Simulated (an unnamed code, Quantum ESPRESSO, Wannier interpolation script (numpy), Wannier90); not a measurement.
**Turning the moments of 1 ML V on Ir(111), fcc site, 1 substrate layers**

The moments of 1 ML V on Ir(111), fcc site, 1 substrate layers are set along different axes. Does the Hall vector follow them, and does its size change?

Calculated with the unnamed code; PBE, plane waves, spinors with spin–orbit coupling; Wannier interpolation.

This is a report of a sequence of runs, with most program output left out.

## Step 1: The structure

The cell holds 2 atoms: 1 Ir and 1 V. Its edges and angles: a = 2.709 Å, b = 2.709 Å, c = 16.194 Å, α = 90.0°, β = 90.0°, γ = 120.0°. pseudomorphic film on a typed substrate lattice, hard-sphere layer spacings, unrelaxed, 14 A of vacuum. Vacuum lies along c.

 

## Step 2: Self-consistent run, the unnamed code

Anomalous and spin Hall currents need spin–orbit coupling here, so the states are spinors from the start. The run fixes the density and the energy scale for the windows of the Wannier step. With the coupling on, the direction of the moments lowers the symmetry and decides which components may be finite. A path through the zone is solved too, as a test for the model.

Starting order: parallel moments, majority spin along (0.00, 0.00, 1.00).

The input, input.yaml:

```yaml
crystal:
  lattice:
    - [2.709068, 0.0, 0.0]
    - [-1.354534, 2.346121, 0.0]
    - [0.0, 0.0, 16.19412]
  atoms:
    - { symbol: Ir, position: [0.0, 0.0, 0.432256], spin: 1.0, spin_axis: [0.0, 0.0, 1.0] }
    - { symbol: V, position: [0.666667, 0.333333, 0.567744], spin: 1.5, spin_axis: [0.0, 0.0, 1.0] }
kpoints:
  mp_grid: { grid: [9, 9, 1] }
  band_path:
    path:
      - [0.0, 0.0, 0.0]
      - [0.5000000566, -7.55e-08, 0.0]
      - [0.3333333711, 0.3333332201, 0.0]
      - [0.0, 0.0, 0.0]
    npoints: 15
scf:
  occupations: { method: fermi_dirac, width: 0.05 }
  n_extra_bands: 24
  max_iter: 120
hamiltonian:
  xc: pbe
  pseudopotentials: { kind: nc_fr }
magnetization:
  noncollinear: true
  spin_orbit: true
basis:
  ecutwfc: 910.0
output:
  write_bands: true
  eigenvalues: true
checkpoint:
  write: ck
```

On the command line:

```console
$ dft run input.yaml --threads 2 --pin off --max-ram 6144MiB --backend cpu --events-out ev --progress --plain --runs-dir out
```

It took 1.8 min on 2 threads of Arm Neoverse V2, shared host; peak memory 1.1 GiB; 3.7 min of CPU time.

This step gave:

```yaml
fermi_energy: 2.459 eV
magnetization: 1.195 μB
```

The run ends ferromagnetic; some typed moments changed sign, turned or fell under 0.15 μB.

The cutoff lies under the one recommended for these potentials, to save time; total energies need not be converged at it.

## Step 3: Overlaps and projections

Hall sums need up to millions of k-points, far too many to solve directly. Wannier functions carry the Hamiltonian from a coarse mesh to any point. States in the frozen window are kept exactly on the mesh, and the wide outer window gives the s and p orbitals states to project on.

Trial orbitals: Ir 6s, Ir 6p, Ir 5d, V 4s, V 4p and V 3d (36 spinor functions). The windows are counted from the Fermi energy of the run before: outer to 38.0 eV above it, frozen to 3.0 eV.

input.yaml, the sections that differ from step 2:

```yaml
kpoints:
  mp_grid: { grid: [9, 9, 1] }
checkpoint:
  read: ck
  post_process_only: true
output:
  wannier:
    kmesh: [6, 6, 1]
    projections:
      - { species: Ir, l: s, shell: 6 }
      - { species: Ir, l: p, shell: 6 }
      - { species: Ir, l: d, shell: 5 }
      - { species: V, l: s, shell: 4 }
      - { species: V, l: p, shell: 4 }
      - { species: V, l: d, shell: 3 }
    seedname: w
    disentanglement:
      window: [-5.98, 40.46]
      frozen_window: [-5.98, 5.46]
      conv_tol: 1.0e-07
      mix: 1.0
    minimise: true
    conv_tol: 1.0e-05
    max_iter: 1500
    write_tb: true
    ahc: { kmesh: [18, 18, 1], sigma_tolerance_s_per_cm: 50.0 }
# crystal, scf, hamiltonian, magnetization, basis: as in step 2
```

The job ended after 7.3 min (2 threads; peak memory 2.4 GiB).

Read from the output:

```
gauge-invariant spread                         : 29.51 Å²
total spread                                   : 34.13 Å²
line searches of the spread                    : 83
subspace iterations                            : 367
mean miss of frozen states between mesh points : 0.008142 eV
```

## Step 4: Berry-phase sums

The Berry curvature peaks sharply where spin–orbit coupling splits states near the Fermi energy, so the sum is repeated on finer meshes, and a temperature smooths the occupation step.

A script picks the subspace from the projections, lowers the spread by a short descent, and takes spin and orbital operators from the orthonormalised projections. Pairs of states closer than 0.02 eV are damped in the spin and orbital sums (the key broadening serves the optics alone). Meshes are rounded to multiples of the Wannier mesh, and the results are averaged over the point group, which imposes its zeros and equalities. The tops of the windows are set anew from the energies on the Wannier mesh. The cell holds 16.2 Å along the normal, vacuum included. Logs give S/cm of that cell; tables and results give the sheet's conductance, and components with a current or field along the normal have no meaning. The axis is that of the majority spin, which the programs print as a positive magnetization.

The input, berry.in:

```
seed = w
model = projections
fermi_energy = 2.45924
temperature = 100
threads = 2
electrons = 14
moments = -0.000 -0.000 -0.066  0.000 0.000 0.899
meshes = 54 54 1  114 114 1  168 168 1
reduce_mesh = true
outer_window = -5.98 40.43
frozen_window = -5.98 5.46
subspace_iterations = 15
spread_steps = 150
start = atomic
broadening = 0.2
plane = -0.5 -0.5 -0.0  1 0 0  0 1 0
plane_points = 61
node_window = 0.2
node_mesh = 14
tight_binding_limit = true
bands_file = bands.tsv
path = 0 0 0  0.50000006 -7.55e-08 0  0.33333337 0.33333322 0  0 0 0
check_window = 1.5
```

On the command line:

```console
$ python berry.py berry.in
```

It took 33 s on 2 threads; peak memory 0.61 GiB.

The model follows the run's bands within 1.5 eV of the Fermi energy to 5.2 meV r.m.s. and 28 meV at worst, inside the 50 and 400 meV that were set as limits.

On the meshes from coarse to fine the Hall conductance at 100 K reads -1.170, -1.312 and -0.096 e²/h. The value is small, and the last step changes it by about 1.

On the meshes from coarse to fine the spin Hall component z:xy at 100 K reads -0.446, -0.468 and -0.292 (hbar/e) e²/h. The last step changes it by about 60 %, so the sum is not converged.

T = 100 K, mesh [168, 168, 1]. Table of anomalous Hall conductivity, xy by shift of the Fermi energy, zero at the neutral filling:

shift of the Fermi energy (eV), anomalous Hall conductivity, xy (e²/h) and a bar from the least value:
```
    -1.50      -1.63 #########
    -1.40      -2.01 #######
    -1.30      -0.59 #############
    -1.20       1.88 #######################
    -1.10       0.76 ##################
    -1.00      -0.39 ##############
    -0.90       0.98 ###################
    -0.80       0.67 ##################
    -0.65      -0.69 ############
    -0.55       1.10 ####################
    -0.45       3.67 ##############################
    -0.35       1.74 ######################
    -0.25       1.05 ###################
    -0.15       1.57 ######################
    -0.05       0.53 #################
     0.00      -0.10 ###############
     0.05       0.20 ################
     0.15       0.00 ###############
     0.25       0.06 ###############
     0.35       0.19 ################
     0.45      -0.37 ##############
     0.55      -0.78 ############
     0.65      -1.19 ##########
     0.80      -0.41 ##############
     0.90      -1.00 ###########
     1.00      -1.25 ##########
     1.10      -1.70 ########
     1.20      -2.87 ####
     1.30      -1.85 ########
     1.40      -2.14 #######
     1.50      -3.77
```

T = 100 K, mesh [168, 168, 1]. The spin Hall conductivity, z:xy by shift of the Fermi energy, zero at the neutral filling:

| shift of the Fermi energy (eV) | spin Hall conductivity, z:xy ((hbar/e) e²/h) |
| --- | --- |
| -1.50 | 0.339 |
| -1.40 | 0.008 |
| -1.35 | -0.044 |
| -1.25 | -0.138 |
| -1.20 | -0.304 |
| -1.10 | -0.836 |
| -1.00 | -0.403 |
| -0.95 | -0.122 |
| -0.85 | 1.10 |
| -0.75 | 0.507 |
| -0.70 | 0.892 |
| -0.60 | 0.382 |
| -0.55 | -0.099 |
| -0.45 | -0.129 |
| -0.35 | 0.333 |
| -0.30 | 0.344 |
| -0.20 | 0.338 |
| -0.10 | 0.149 |
| -0.05 | 0.01 |
| 0.00 | -0.292 |
| 0.05 | -0.498 |
| 0.10 | -0.627 |
| 0.20 | -0.772 |
| 0.30 | -0.713 |
| 0.35 | -0.621 |
| 0.45 | -0.286 |
| 0.55 | -0.057 |
| 0.60 | 0.257 |
| 0.70 | 0.187 |
| 0.75 | 0.183 |
| 0.85 | 0.306 |
| 0.95 | 0.274 |
| 1.00 | 0.329 |
| 1.10 | 0.732 |
| 1.20 | 1.44 |
| 1.25 | 0.872 |
| 1.35 | 0.401 |
| 1.40 | 0.233 |
| 1.50 | -0.152 |

## Step 5: The state with spin–orbit coupling, the unnamed code

The moments are set along another axis, and the chain is run anew.

Starting order: parallel moments, majority spin along (1.00, 0.00, 0.00).

input.yaml, the sections that differ from step 3:

```yaml
crystal:
  lattice:
    - [2.709068, 0.0, 0.0]
    - [-1.354534, 2.346121, 0.0]
    - [0.0, 0.0, 16.19412]
  atoms:
    - { symbol: Ir, position: [0.0, 0.0, 0.432256], spin: 1.0, spin_axis: [1.0, 0.0, 0.0] }
    - { symbol: V, position: [0.666667, 0.333333, 0.567744], spin: 1.5, spin_axis: [1.0, 0.0, 0.0] }
kpoints:
  mp_grid: { grid: [9, 9, 1] }
  band_path:
    path:
      - [0.0, 0.0, 0.0]
      - [0.5000000566, -7.55e-08, 0.0]
      - [0.3333333711, 0.3333332201, 0.0]
      - [0.0, 0.0, 0.0]
    npoints: 15
output:
  write_bands: true
  eigenvalues: true
checkpoint:
  write: ck
# scf, hamiltonian, magnetization, basis: as in step 3
```

On the command line:

```console
$ dft run input.yaml --threads 2 --pin off --max-ram 6144MiB --backend cpu --events-out ev --progress --plain --runs-dir out
```

The job ended after 3.6 min (2 threads; peak memory 1.4 GiB; 7.3 min of CPU time).

This step gave:

```yaml
fermi_energy: 2.456 eV
magnetization: 1.201 μB
```

The run ends ferromagnetic; some typed moments changed sign, turned or fell under 0.15 μB.

## Step 6: Wannier functions

The Wannier step is made anew for this run.

Trial orbitals: Ir 6s, Ir 6p, Ir 5d, V 4s, V 4p and V 3d (36 spinor functions). The windows are counted from the Fermi energy of the run before: outer to 38.0 eV above it, frozen to 3.0 eV.

input.yaml, the sections that differ from step 5:

```yaml
kpoints:
  mp_grid: { grid: [9, 9, 1] }
checkpoint:
  read: ck
  post_process_only: true
output:
  wannier:
    kmesh: [6, 6, 1]
    projections:
      - { species: Ir, l: s, shell: 6 }
      - { species: Ir, l: p, shell: 6 }
      - { species: Ir, l: d, shell: 5 }
      - { species: V, l: s, shell: 4 }
      - { species: V, l: p, shell: 4 }
      - { species: V, l: d, shell: 3 }
    seedname: w
    disentanglement:
      window: [-5.98, 40.46]
      frozen_window: [-5.98, 5.46]
      conv_tol: 1.0e-07
      mix: 1.0
    minimise: true
    conv_tol: 1.0e-05
    max_iter: 1500
    write_tb: true
    ahc: { kmesh: [18, 18, 1], sigma_tolerance_s_per_cm: 25.0 }
# crystal, scf, hamiltonian, magnetization, basis: as in step 5
```

The job ended after 15 min (2 threads; peak memory 2.6 GiB; 29 min of CPU time).

Read from the output:

| Property | Result |
| --- | --- |
| gauge-invariant spread | 29.51 Å² |
| total spread | 34.13 Å² |
| line searches of the spread | 69 |
| subspace iterations | 377 |
| mean miss of frozen states between mesh points | 0.008135 eV |

The run warns that some states missed the solver's threshold; the test on the path below shows whether that reached the model.

## Step 7: Interpolation on dense meshes

The script again builds its own model from the overlaps and sums it.

The input, berry.in:

```
seed = w
model = projections
fermi_energy = 2.45550
temperature = 100
threads = 2
electrons = 14
moments = -0.058 0.000 0.000  0.897 -0.000 -0.000
meshes = 42 42 1  90 90 1  132 132 1
reduce_mesh = true
outer_window = -5.98 40.39
frozen_window = -5.98 5.46
subspace_iterations = 15
spread_steps = 150
start = atomic
broadening = 0.1
plane = -0.5 -0.5 -0.0  1 0 0  0 1 0
plane_points = 61
node_window = 0.2
node_mesh = 14
tight_binding_limit = true
bands_file = bands.tsv
path = 0 0 0  0.50000006 -7.55e-08 0  0.33333337 0.33333322 0  0 0 0
check_window = 1.5
```

On the command line:

```console
$ python berry.py berry.in
```

Run time: 41 s. Hardware: 2 threads; peak memory 0.61 GiB; 65 s of CPU time.

The model follows the run's bands within 1.5 eV of the Fermi energy to 5.3 meV r.m.s. and 34 meV at worst, inside the 50 and 400 meV that were set as limits.

The magnetic point group allows no Hall current in the plane, so the Hall and Nernst sums vanish at every filling.

## Step 8: The runs together

```
                          run  Hall conductance, xy (e²/h)  miss along the path near the Fermi energy, r.m.s. (eV)  core-minutes
spin along (0.00, 0.00, 1.00)                       -0.096                                                 0.00525            19
spin along (1.00, 0.00, 0.00)                            0                                                 0.00533            38
```

## Step 9: Results

```yaml
hall_conductance_xy_spin_along_0p00_0p00_1p00: -0.096 e²/h, in doubt
hall_conductance_xy_spin_along_1p00_0p00_0p00: 0 e²/h
```

What this shows: The sheet's Hall conductance is -0.096 e²/h with the spin along the normal and 0 e²/h with it in the plane, where the symmetry of this direction forbids it at every filling. In doubt for spin along (0.00, 0.00, 1.00): the Hall value (not converged in the mesh; on the coarsest mesh the averaging over the point group removed a part that isn't small against it) and the spin Hall value (not converged in the mesh; on the coarsest mesh the averaging over the point group removed a part that isn't small against it). The free energy is lowest for spin along (0.00, 0.00, 1.00), by 1.0 meV a cell; on these meshes that difference is a rough guide at best. Only the intrinsic part is computed; wherever there are carriers, scattering adds side-jump and skew parts of either sign. The typed pattern was not held in full, so the values belong to the state that it reached, which need be neither the lowest nor the measured one. The atoms were not relaxed.

[Logs and program files are shortened in this print: banners, set-up blocks, solver, clock and traceback lines can be left out without a mark of their own.]

[Logs are printed without paths, hosts, clocks, repeated set-up lines and the standing remarks that a program may print on its own settings, such as how far it seeks lower states.]

[Hosts, paths, dates, database ids (printed as entryN), source tags and the programs' standing remarks are cut or masked in the printed files.]

[Where a cell is said to come from a database of computed structures, the database is the Materials Project.]

[Lattice constants of own cells that a recipe calls measured were typed without a cited source.]

[This study's Quantum ESPRESSO runs used version 7.5.]
